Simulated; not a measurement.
# Pd(100) + 4 layers Ag(100) / 4.0 Å vacuum / Pd(100): current against voltage

Wanted: I(V), the biased transmission and the potential profile of Pd(100) + 4 layers Ag(100) / 4.0 Å vacuum / Pd(100).

Calculated with an electronic-structure code; plane-wave DFT, PBE, PAW files; density and current solved under bias between two reservoirs (Landauer), atoms on ideal sites; PAW set soft_1.

## (1) The structure

The cell holds 30 atoms: 26 Pd and 4 Ag. Its edges and angles: a = 2.751 Å, b = 2.751 Å, c = 73.541 Å, α = 90.0°, β = 90.0°, γ = 90.0°. It derives from Pd and Ag. Regions: left lead, 17 atoms (13 Pd and 4 Ag); right lead, 13 atoms (13 Pd). Vacuum lies along c.

## (2) Current against voltage

The density is solved on a 7×7 mesh with one point along the slab's normal, since vacuum closes the cell; the transmission takes a finer 20×20 mesh, because tunnelling weighs small parts of the zone. The current is taken at 300 K, and the energy step of 0.036 eV resolves that Fermi function; the density is filled with the wider smearing of 0.1 eV, which the coarser mesh needs. The outer part of each lead acts as a reservoir. Both signs of the bias are run because the two electrodes differ.

Input file input.yaml:

```yaml
crystal:
  lattice:
    - [2.7505039575, 0.0, 0.0]
    - [0.0, 2.7505039575, 0.0]
    - [0.0, 0.0, 73.5412375083]
  atoms:
    - { symbol: Pd, position: [0.0, 0.0, 0.0951846914] }
    - { symbol: Pd, position: [0.5, 0.5, 0.1216310781] }
    - { symbol: Pd, position: [0.0, 0.0, 0.1480774647] }
    - { symbol: Pd, position: [0.5, 0.5, 0.1745238513] }
    - { symbol: Pd, position: [0.0, 0.0, 0.2009702379] }
    - { symbol: Pd, position: [0.5, 0.5, 0.2274166246] }
    - { symbol: Pd, position: [0.0, 0.0, 0.2538630112] }
    - { symbol: Pd, position: [0.5, 0.5, 0.2803093978] }
    - { symbol: Pd, position: [0.0, 0.0, 0.3067557844] }
    - { symbol: Pd, position: [0.5, 0.5, 0.3332021711] }
    - { symbol: Pd, position: [0.0, 0.0, 0.3596485577] }
    - { symbol: Pd, position: [0.5, 0.5, 0.3860949443] }
    - { symbol: Pd, position: [0.0, 0.0, 0.4125413309] }
    - { symbol: Ag, position: [0.5, 0.5, 0.4410935089] }
    - { symbol: Ag, position: [0.0, 0.0, 0.4717514782] }
    - { symbol: Ag, position: [0.5, 0.5, 0.5024094475] }
    - { symbol: Ag, position: [0.0, 0.0, 0.5330674168] }
    - { symbol: Pd, position: [0.0, 0.0, 0.5874586691] }
    - { symbol: Pd, position: [0.5, 0.5, 0.6139050557] }
    - { symbol: Pd, position: [0.0, 0.0, 0.6403514423] }
    - { symbol: Pd, position: [0.5, 0.5, 0.6667978289] }
    - { symbol: Pd, position: [0.0, 0.0, 0.6932442156] }
    - { symbol: Pd, position: [0.5, 0.5, 0.7196906022] }
    - { symbol: Pd, position: [0.0, 0.0, 0.7461369888] }
    - { symbol: Pd, position: [0.5, 0.5, 0.7725833754] }
    - { symbol: Pd, position: [0.0, 0.0, 0.7990297621] }
    - { symbol: Pd, position: [0.5, 0.5, 0.8254761487] }
    - { symbol: Pd, position: [0.0, 0.0, 0.8519225353] }
    - { symbol: Pd, position: [0.5, 0.5, 0.8783689219] }
    - { symbol: Pd, position: [0.0, 0.0, 0.9048153086] }
kpoints:
  mp_grid: { grid: [7, 7, 1] }
hamiltonian:
  xc: pbe
  pseudopotentials: { kind: paw, paw: { folder: soft_1 } }
scf:
  occupations: { method: fermi_dirac, width: 0.1 }
  max_iter: 80
output:
  current_voltage:
    leads: [[5, 7], [22, 24]]
    bias: [0.5, -0.5, 1.0, -1.0]
    kmesh: [20, 20]
    de: 0.036
    electrode_ends: [16, 17]
  write_potential: true
  write_density: true
  volumetric_format: npy
  elf: true
```

On the command line:

```bash
$ dft run input.yaml --threads 4 --pin off --max-ram 15360MiB --backend cpu --events-out ev --progress --plain --runs-dir out
```

Numbers of over 12 decimals in the logs are rounded to 6 here.

Log:

```text
Engine: dft, aarch64-unknown-linux-gnu
Pseudopotentials: kind: paw
Pseudopotential: Pd, paw, valence charge 18, recommended cutoff 420 eV (normal), soft_1/Pd.paw
Pseudopotential: Ag, paw, valence charge 19, recommended cutoff 420 eV (normal), soft_1/Ag.paw
Functional definition: PBE
  parameter kappa = 0.804
  parameter beta = 0.066725
  exchange = pbe_x(kappa = kappa, mu = beta*pi^2/3)
  correlation = pbe_c(beta = beta)
Crystal: 30 atoms, lattice volume = 556.359 Å³
Basis set: ecut = 420 eV, 11105 PW (Γ)
Bands: 327, of which v1, the nominal top of the filled ones, is band 272 counted from 1 (271 counted from 0)
Symmetry: 8 space group operations
Space group: P4mm (ITA 99), of the structure as read, at distance tolerance 8.2e-5 Å
k-points: 10 of 49
Non-local potential: Pd, projectors of the file, l = 0: 2, l = 1: 2, l = 2: 2, l = 3: 1
Non-local potential: Ag, projectors of the file, l = 0: 3, l = 1: 2, l = 2: 2, l = 3: 1
PAW form: soft (Blöchl's): semilocal exchange-correlation on the pseudo side does not see the compensation charge
PAW one-centre angular grid: Pd, 590 points (default); XC on 64 Gauss nodes
PAW one-centre angular grid: Ag, 590 points (default); XC on 64 Gauss nodes
Initial density: superposition of atomic densities (neutral atoms: chi_scale 0, normalization atom)
Initial wavefunctions: pseudopotential atomic-orbital guess
Functional: x = pbe(κ = 0.804, μ = 0.219515), c = pbe(β = 0.066725)
SCF iter   1: F=—  HF=-211683.739570 eV  |F-HF|=—  |Δ(HF+E_count)|=         —  Δρ=1.40e-1  dr2=5.99e2  ethr=3.10e-3  ⟨swp⟩=5.3  Hψ=11209  notcnv=0  defer=171
preconditioner: auto → LDOS  [metal: Δε(μ)=0.027 eV  Ē_g=8.088 eV  σ=0.100 eV  W_gap=0.07  n_scr=202 (ndim 8)  ℏωp=27.4 eV  f_vac=0.178  D(μ)=52.92/eV (n_scr^D=664)  β→1.0]
SCF iter   2: F=—  HF=-211699.658398 eV  |F-HF|=—  |Δ(HF+E_count)|=    1.59e1  Δρ=1.77e-1  dr2=1.62e2  ethr=3.10e-3  ⟨swp⟩=3.1  Hψ=8322  notcnv=0  defer=277
SCF iter   3: F=—  HF=-211657.144122 eV  |F-HF|=—  |Δ(HF+E_count)|=    4.25e1  Δρ=2.47e-2  dr2=2.51e1  ethr=3.10e-3  ⟨swp⟩=2.2  Hψ=6670  notcnv=0  defer=342
SCF iter   4: F=—  HF=-211656.392307 eV  |F-HF|=—  |Δ(HF+E_count)|=   7.52e-1  Δρ=7.00e-3  dr2=3.15e0  ethr=3.10e-3  ⟨swp⟩=2.1  Hψ=4005  notcnv=0  defer=312
SCF iter   5: F=—  HF=-211656.275543 eV  |F-HF|=—  |Δ(HF+E_count)|=   1.17e-1  Δρ=2.27e-3  dr2=8.31e-1  ethr=5.78e-4  ⟨swp⟩=2.1  Hψ=4666  notcnv=0  defer=312
SCF iter   6: F=—  HF=-211656.263886 eV  |F-HF|=—  |Δ(HF+E_count)|=   1.17e-2  Δρ=8.60e-4  dr2=8.81e-2  ethr=1.53e-4  ⟨swp⟩=2.0  Hψ=3213  notcnv=0  defer=312
SCF iter   7: F=—  HF=-211656.262607 eV  |F-HF|=—  |Δ(HF+E_count)|=   1.28e-3  Δρ=5.13e-4  dr2=8.72e-3  ethr=1.62e-5  ⟨swp⟩=2.0  Hψ=4097  notcnv=0  defer=312
SCF iter   8: F=—  HF=-211656.262304 eV  |F-HF|=—  |Δ(HF+E_count)|=   3.03e-4  Δρ=2.61e-4  dr2=3.33e-3  ethr=1.60e-6  ⟨swp⟩=2.0  Hψ=4195  notcnv=0  defer=312
SCF iter   9: F=—  HF=-211656.262246 eV  |F-HF|=—  |Δ(HF+E_count)|=   5.77e-5  Δρ=9.62e-5  dr2=3.02e-4  ethr=6.12e-7  ⟨swp⟩=1.4  Hψ=2975  notcnv=0  defer=312
SCF iter  10: F=—  HF=-211656.262254 eV  |F-HF|=—  |Δ(HF+E_count)|=   8.01e-6  Δρ=3.87e-5  dr2=1.35e-4  ethr=5.55e-8  ⟨swp⟩=1.8  Hψ=4019  notcnv=0  defer=312
SCF iter  11: F=—  HF=-211656.262251 eV  |F-HF|=—  |Δ(HF+E_count)|=   3.63e-6  Δρ=1.59e-5  dr2=6.30e-6  ethr=2.48e-8  ⟨swp⟩=1.1  Hψ=3068  notcnv=0  defer=312
SCF iter  12: F=—  HF=-211656.261254 eV  |F-HF|=—  |Δ(HF+E_count)|=   9.97e-4  Δρ=7.26e-6  dr2=1.21e-6  ethr=1.16e-9  ⟨swp⟩=1.7  Hψ=3971  notcnv=0  defer=312
SCF iter  13: F=—  HF=-211656.261254 eV  |F-HF|=—  |Δ(HF+E_count)|=   2.00e-8  Δρ=3.52e-6  dr2=1.85e-7  ethr=2.23e-10  ⟨swp⟩=1.8  Hψ=3454  notcnv=0  defer=312
SCF iter  14: F=-211656.261254 eV  HF=-211656.261254 eV  |F-HF|=5.11e-8  |Δ(HF+E_count)|=   4.48e-9  Δρ=1.62e-6  dr2=5.33e-8  ethr=1.84e-11  ⟨swp⟩=12.8  Hψ=13328  notcnv=0
SCF 1 converged in 14 iterations: F = -211656.261254 eV  dr2 = 5.33e-8
  greatest PAW one-centre occupation: 1.001 electrons in one spin orbital (limit 2), on the Ag atom at site 13 (counted from 0), in its partial waves of l = 0
bias +0 V, iteration  1: dr2 3.34e-1 eV, mean Fermi level 14.7236 eV
bias +0 V, iteration  2: dr2 1.19e-2 eV, mean Fermi level 14.7185 eV
bias +0 V, iteration  3: dr2 5.89e-3 eV, mean Fermi level 14.7260 eV
bias +0 V, iteration  4: dr2 8.34e-4 eV, mean Fermi level 14.7226 eV
bias +0 V, iteration  5: dr2 1.32e-4 eV, mean Fermi level 14.7236 eV
bias +0 V, iteration  6: dr2 2.52e-5 eV, mean Fermi level 14.7237 eV
bias +0 V, iteration  7: dr2 4.53e-6 eV, mean Fermi level 14.7235 eV
bias +0 V, iteration  8: dr2 6.02e-7 eV, mean Fermi level 14.7234 eV
bias +0 V, iteration  9: dr2 1.33e-7 eV, mean Fermi level 14.7235 eV
bias +0 V, iteration 10: dr2 2.62e-8 eV, mean Fermi level 14.7235 eV
bias +0.5 V, iteration  1: dr2 3.07e3 eV, mean Fermi level 14.7896 eV
bias +0.5 V, iteration  2: dr2 8.16e2 eV, mean Fermi level 14.7026 eV
bias +0.5 V, iteration  3: dr2 7.97e0 eV, mean Fermi level 14.7216 eV
bias +0.5 V, iteration  4: dr2 1.26e1 eV, mean Fermi level 14.7007 eV
bias +0.5 V, iteration  5: dr2 3.09e-1 eV, mean Fermi level 14.6978 eV
bias +0.5 V, iteration  6: dr2 2.77e-1 eV, mean Fermi level 14.6981 eV
bias +0.5 V, iteration  7: dr2 2.40e-2 eV, mean Fermi level 14.6984 eV
bias +0.5 V, iteration  8: dr2 8.76e-3 eV, mean Fermi level 14.6986 eV
bias +0.5 V, iteration  9: dr2 2.83e-3 eV, mean Fermi level 14.6989 eV
bias +0.5 V, iteration 10: dr2 9.44e-5 eV, mean Fermi level 14.6988 eV
bias +0.5 V, iteration 11: dr2 7.99e-5 eV, mean Fermi level 14.6987 eV
bias +0.5 V, iteration 12: dr2 1.80e-5 eV, mean Fermi level 14.6987 eV
bias +0.5 V, iteration 13: dr2 3.43e-6 eV, mean Fermi level 14.6988 eV
bias +0.5 V, iteration 14: dr2 6.84e-7 eV, mean Fermi level 14.6987 eV
[...]
bias -1 V, iteration 16: dr2 7.47e-6 eV, mean Fermi level 14.7633 eV
bias -1 V, iteration 17: dr2 2.35e-6 eV, mean Fermi level 14.7633 eV
bias -1 V, iteration 18: dr2 2.41e-6 eV, mean Fermi level 14.7633 eV
bias -1 V, iteration 19: dr2 8.11e-7 eV, mean Fermi level 14.7633 eV
bias -1 V, iteration 20: dr2 6.86e-7 eV, mean Fermi level 14.7633 eV
bias -1 V, iteration 21: dr2 1.66e-7 eV, mean Fermi level 14.7633 eV
bias -1 V, iteration 22: dr2 2.46e-7 eV, mean Fermi level 14.7633 eV
bias -1 V, iteration 23: dr2 3.80e-8 eV, mean Fermi level 14.7633 eV
transmission: 337 of 3366 steps passed
transmission: 675 of 3366 steps passed
[...]
transmission: 3366 of 3366 steps passed
WARN: The output density's exchange-correlation potential varies sharply where the density is thin. Do not read a vacuum level from v_tot or v_xc, or from such a field of the output density. On a cell that repeats whose density bears no net charge and no dipole along the vacuum's axis use v_es (v_loc + v_h of the components); under efield.dipole_correction with no amplitude use v_es + v_field, which holds any externa [...]
SCF converged after 14 iterations
Free energy (F): -211656.261254 eV
Harris-Foulkes:  -211656.261254 eV  (|F-HF|=5.11e-8)
Internal energy: -211654.581402 eV  (E = F + TS)
E sigma→0 (E₀):  -211655.421328 eV
Entropy (-TS):   -1.679851 eV (-55.995 meV/atom)
Fermi energy:    14.719091 eV
--- Per-component energies (eV) ---
  E_band       = -7046.622667
  E_kinetic    = 13543.182694
  E_local      = -1025297.989371  (includes V_loc(G=0)·N_el)
  E_nonlocal   = 9767.149989
  E_hartree    = 506699.384668
  E_xc         = -4238.440334
  E_vxc        = -5360.843628  (∫ρ·V_xc dr)
  E_paw        = -114906.403429  (= ΣΔE_a)
  E_vpaw       = -13096.876914  (= ΣTr[D̂ρ^β])
  E_aug_tail   = 0.007804  (compensation charges beyond the density's cutoff)
  E_ewald      = 402778.526576
  E_smearing   = -1.679851  (= −TS)
  E_closure    = 0.000000  (closes the sum)
  Σ components = -211656.261254   (vs F -211656.261254, Δ=0.00e0)
--- Band table (eV; the first three rows and the last of 10) ---
  k-point 0: bands = [... 268 lower, 14.3508, 14.3508, 14.3762, 14.4591, 14.4934, 14.5017, 14.5503, 14.5822, ... 51 higher]
  k-point 1: bands = [... 268 lower, 14.1518, 14.1543, 14.1569, 14.2619, 14.3151, 14.3476, 14.3898, 14.4541, ... 51 higher]
  k-point 2: bands = [... 268 lower, 14.2637, 14.3063, 14.4268, 14.4526, 14.4766, 14.4833, 14.5034, 14.5625, ... 51 higher]
  k-point 9: bands = [... 268 lower, 15.0676, 15.0693, 16.4848, 17.1315, 17.1611, 17.5205, 17.7126, 18.0029, ... 51 higher]
--- Current–voltage curve ---
  leads      : [5, 7] from 7.00 to 30.34 and [22, 24] from 43.20 to 66.54 Å, reservoirs outside 21.85 and 51.69
  electrodes : end at 39.20 and 43.20 Å
  density    : 362 bands, filled at a thermal energy of 1.000e-1 eV; current at 300 K
  bias (V)   current (A)   every other point   every other energy   edges, levels   drop (V)   electrons moved   misfit (meV)   iterations
        +0      0.0000e0            0.0000e0             0.0000e0        0.0000e0     +0.000            0.00e0           41.7   10
      +0.5     9.0539e-6           9.0319e-6            9.0517e-6       6.1085e-8     +0.472           9.16e-3           45.1   16
      -0.5    -9.8514e-6          -9.5122e-6           -9.8720e-6       1.4153e-7     -0.463          -7.08e-3           46.0   13
        +1     1.7827e-5           1.7401e-5            1.7812e-5       5.5767e-8     +0.939           1.85e-2           54.9   22
        -1    -2.0897e-5          -2.0484e-5           -2.0921e-5       6.4943e-8     -0.922          -1.26e-2           59.3   23
  At 0 V the conductance is 1.8264e-5 S, 2.4142e14 S/m².
```

Run time: 45 min. Hardware: 4 threads of Arm Neoverse V1, shared host; peak memory 5.1 GiB; 2.5 h of CPU time.

Numbers from this step:

```yaml
free_energy: -211656.2613 eV
energy_at_zero_smearing: -211655.4213 eV
fermi_energy: 14.72 eV
conductance_at_0_v: 2.41e14 S/m²
conductance_at_0_v_per_cell: 0.2357 G₀
current_at_0p5_v: 9.05e-6 A
voltage_drop_at_0p5_v: 0.4720 V
current_at_minus_0p5_v: -9.85e-6 A
voltage_drop_at_minus_0p5_v: -0.4629 V
current_at_1_v: 1.78e-5 A
voltage_drop_at_1_v: 0.9389 V
current_at_minus_1_v: -2.09e-5 A
voltage_drop_at_minus_1_v: -0.9217 V
cell_area: 7.565 Å²
i_v_at_the_lowest_positive_bias_per_cell: 0.2337 G₀
```

Cell area 7.565 Å². Table of current through one cell, I by bias:

```tsv
bias (V)	current through one cell, I (μA)
-1.000	-20.9
-0.500	-9.85
0.000	0
0.500	9.05
1.000	17.8
```

Curves for up to five of the biases; the window between the two Fermi levels is ±V/2. Transmission per spin, zone mean against energy, zero at the mean Fermi level; read off at these points:

```tsv
energy (eV)	0 V	0.5 V	-0.5 V	1 V	-1 V
-0.792	-	-	-	0.189	0.187
-0.720	-	-	-	0.192	0.237
-0.648	-	-	-	0.176	0.242
-0.612	-	-	-	0.189	0.241
-0.540	-	0.230	0.273	0.189	0.251
-0.468	-	0.219	0.288	0.179	0.225
-0.396	-	0.237	0.284	0.213	0.251
-0.360	-	0.224	0.288	0.200	0.246
-0.288	0.284	0.217	0.280	0.197	0.268
-0.216	0.263	0.232	0.283	0.213	0.288
-0.144	0.269	0.232	0.264	0.228	0.274
-0.108	0.232	0.225	0.255	0.229	0.289
-0.036	0.245	0.230	0.256	0.237	0.296
0.000	0.222	0.232	0.252	0.249	0.303
0.036	0.236	0.230	0.252	0.234	0.287
0.108	0.241	0.244	0.255	0.242	0.281
0.144	0.244	0.243	0.243	0.234	0.274
0.216	0.244	0.247	0.240	0.253	0.281
0.288	0.253	0.247	0.240	0.264	0.277
0.360	-	0.256	0.247	0.248	0.248
0.396	-	0.259	0.255	0.245	0.236
0.468	-	0.262	0.259	0.256	0.248
0.540	-	0.267	0.264	0.264	0.259
0.612	-	-	-	0.265	0.265
0.648	-	-	-	0.273	0.268
0.720	-	-	-	0.279	0.273
0.792	-	-	-	0.281	0.277
```

The open channels of the leads at 0 V, zone mean by energy, zero at the Fermi level:

```tsv
energy (eV)	channels left	channels right
-0.288	2.31	2.31
-0.252	2.34	2.32
-0.216	2.42	2.43
-0.180	2.47	2.49
-0.144	2.42	2.38
-0.108	2.12	2.11
-0.072	1.85	1.86
-0.036	1.59	1.59
0.000	1.40	1.40
0.036	1.23	1.23
0.072	1.13	1.13
0.108	1.08	1.08
0.144	0.922	0.922
0.180	0.902	0.902
0.216	0.912	0.912
0.252	0.693	0.723
0.288	0.623	0.623
```

Table of Hartree potential energy less that at 0 V, planar mean by z:

```tsv
z (Å)	0.5 V (eV)	-0.5 V (eV)	1 V (eV)	-1 V (eV)
0.0	-0.0241	0.0212	-0.0477	0.0428
2.5	0.0892	-0.0915	0.179	-0.182
5.0	0.198	-0.201	0.396	-0.399
7.5	0.224	-0.231	0.450	-0.459
10.0	0.223	-0.229	0.448	-0.455
12.5	0.222	-0.228	0.446	-0.452
15.0	0.219	-0.225	0.440	-0.446
17.5	0.211	-0.216	0.422	-0.429
20.0	0.208	-0.215	0.413	-0.428
22.5	0.216	-0.221	0.425	-0.439
25.0	0.212	-0.217	0.420	-0.432
27.5	0.206	-0.211	0.403	-0.419
30.0	0.208	-0.202	0.404	-0.405
32.5	0.196	-0.155	0.384	-0.313
35.0	0.199	-0.147	0.401	-0.295
37.5	0.184	-0.132	0.372	-0.254
40.0	0.159	-0.102	0.326	-0.199
42.5	-0.247	0.222	-0.491	0.410
45.0	-0.261	0.240	-0.523	0.455
47.5	-0.263	0.250	-0.526	0.495
50.0	-0.258	0.240	-0.514	0.478
52.5	-0.262	0.247	-0.523	0.495
55.0	-0.267	0.252	-0.532	0.509
57.5	-0.263	0.254	-0.525	0.513
60.0	-0.267	0.259	-0.532	0.523
62.5	-0.273	0.266	-0.545	0.536
65.0	-0.274	0.268	-0.548	0.538
67.5	-0.273	0.267	-0.546	0.536
70.0	-0.185	0.181	-0.368	0.361
72.5	-0.0713	0.0682	-0.142	0.137
```

ELF in the ca plane at fractional y = 0.000, with atoms of Pd and Ag within 0.2 Å of it. It is the smooth field of the valence electrons, not physical close to the nuclei.

Values, 5 rows by 16 columns, each cell a mean:
```
0.23 0.17 0.34 0.36 0.20 0.17 0.35 0.37 0.19 0.16 0.29 0.56 0.24 0.16 0.18 0.49
0.20 0.20 0.24 0.28 0.20 0.20 0.25 0.27 0.19 0.17 0.20 0.29 0.19 0.17 0.17 0.25
0.21 0.20 0.21 0.21 0.21 0.21 0.21 0.21 0.19 0.17 0.18 0.18 0.19 0.17 0.18 0.18
0.20 0.19 0.29 0.35 0.20 0.19 0.30 0.33 0.19 0.17 0.22 0.38 0.20 0.17 0.17 0.33
0.24 0.16 0.35 0.34 0.21 0.17 0.35 0.35 0.20 0.16 0.31 0.66 0.26 0.16 0.18 0.56
```
Columns run along c (16.0 Å, from fractional 0.32 to 0.54 of the cell), rows up along a (2.8 Å). Atoms in or near the plane, at fractional coordinates: Pd at (0.36, 0.00), Pd at (0.41, 0.00), Ag at (0.47, 0.00), Ag at (0.53, 0.00).

Valence density in the ca plane at fractional y = 0.000, with atoms of Pd and Ag within 0.2 Å of it. It is the smooth field of the valence electrons, not physical close to the nuclei.

Ten steps, logarithmic in the rise over the least value, from '0' (0 e/Å³) to '9' (20 e/Å³), each cell a mean:
```
31000147886200002588851000002589851000001479
21000135664100001366631000001367631000000257
11111112332111111133210000000133210000000123
01111011111011110111100011000011100001100011
11111011221111111122110011000112100001000012
11000124553100001245421000001255420000000245
31000147875200002578741000001578741000001368
31000158986200002689852000002699852000001489
```
Columns run along c (16.0 Å, from fractional 0.32 to 0.54 of the cell), rows up along a (2.8 Å). Atoms in or near the plane, at fractional coordinates: Pd at (0.36, 0.00), Pd at (0.41, 0.00), Ag at (0.47, 0.00), Ag at (0.53, 0.00).

Electrostatic potential energy in the ca plane at fractional y = 0.000, with atoms of Pd and Ag within 0.2 Å of it. With pseudopotentials it is smooth inside the atoms' cores, unlike the true potential.

Values in eV, 5 rows by 16 columns, each cell a mean:
```
  8  -9   1  17  17  -4  -8  15  18 -15 -28  15  17 -20 -23  16
 15   1  12  16  16   9   4  18  19   9   4  16  16   7   6  16
 16  12  16  15  16  15  13  18  19  16  14  16  16  15  14  16
 13  -7   8  16  16   3  -3  17  19   1  -8  16  17  -3  -5  16
  7  -3  -1  17  17  -4  -4  14  18 -20 -33  15  17 -25 -28  16
```
Columns run along c (16.0 Å, from fractional 0.45 to 0.67 of the cell; values clipped at the 3rd and 97th percentile), rows up along a (2.8 Å). Atoms in or near the plane, at fractional coordinates: Ag at (0.47, 0.00), Ag at (0.53, 0.00), Pd at (0.59, 0.00), Pd at (0.64, 0.00).

The biased cycles converged, and the potential of a lead differs from one period to the next by at most 59 meV, more than the few hundredths of an eV wanted.

By hand: at 1 V the transmission averages 0.229 per spin between −V/2 and V/2, so I ≈ G0 T V = 7.748×10⁻⁵ S × 0.229 × 1 V = 1.8e-5 A, against 1.8e-5 A from the program's sum.

## (3) Differences of the sweep

This step: plane-wave DFT, PBE, PAW files; density and current solved under bias between two reservoirs (Landauer), differences of the sweep; PAW set soft_1.

Table of dI/dV by differences by bias:

```tsv
bias (V)	dI/dV by differences (G0 a cell)
-0.750	0.285
-0.250	0.254
0.250	0.234
0.750	0.226
```

Rectification, by row:

```tsv
|V| (V)	I(+V) / |I(-V)|
0.5	0.9191
1	0.8531
```

## (4) Results

| Item | Value |
| --- | --- |
| conductance at 0 V | 2.4e14 S/m² |
| current density at -1 V | -2.76e14 A/m² |
| current density at -0.5 V | -1.30e14 A/m² |
| current density at 0.5 V | 1.20e14 A/m² |
| current density at 1 V | 2.36e14 A/m² |
| voltage drop at 1 V | 0.939 V |

What this shows: The junction passes 2.4e14 A/m² at 1 V and has a conductance of 2.4e14 S/m² at 0 V. With 0.24 G0 per surface cell the junction lies between tunnelling and contact. 93.9 % of the bias falls between the cuts in the two leads at 1 V, the rest at the reservoirs. From 0.5 to 1 V in size, I/V changes by a factor of 0.98 on the positive branch (near linear) and 1.1 on the negative one (near linear). At ±1 V the current is 1.2 times larger when the upper lead has the higher Fermi level, and the half mesh gives the same sense (1.2). The leads' potential fails to repeat by up to 59 meV, more than the few hundredths of an eV wanted. On every other k-point the current differs by up to 3.4 % (at -0.5 V), a sign, though no proof, that the mesh serves. Ag(100) is compressed by 4.8 % in plane to fit Pd(100), at its own atomic volume.

[Logs are printed without paths, hosts, clocks, repeated set-up lines and the standing remarks that a program may print on its own settings, such as how far it seeks lower states.]

[Hosts, paths, dates, database ids (printed as entryN), source tags and the programs' standing remarks are cut or masked in the printed files.]
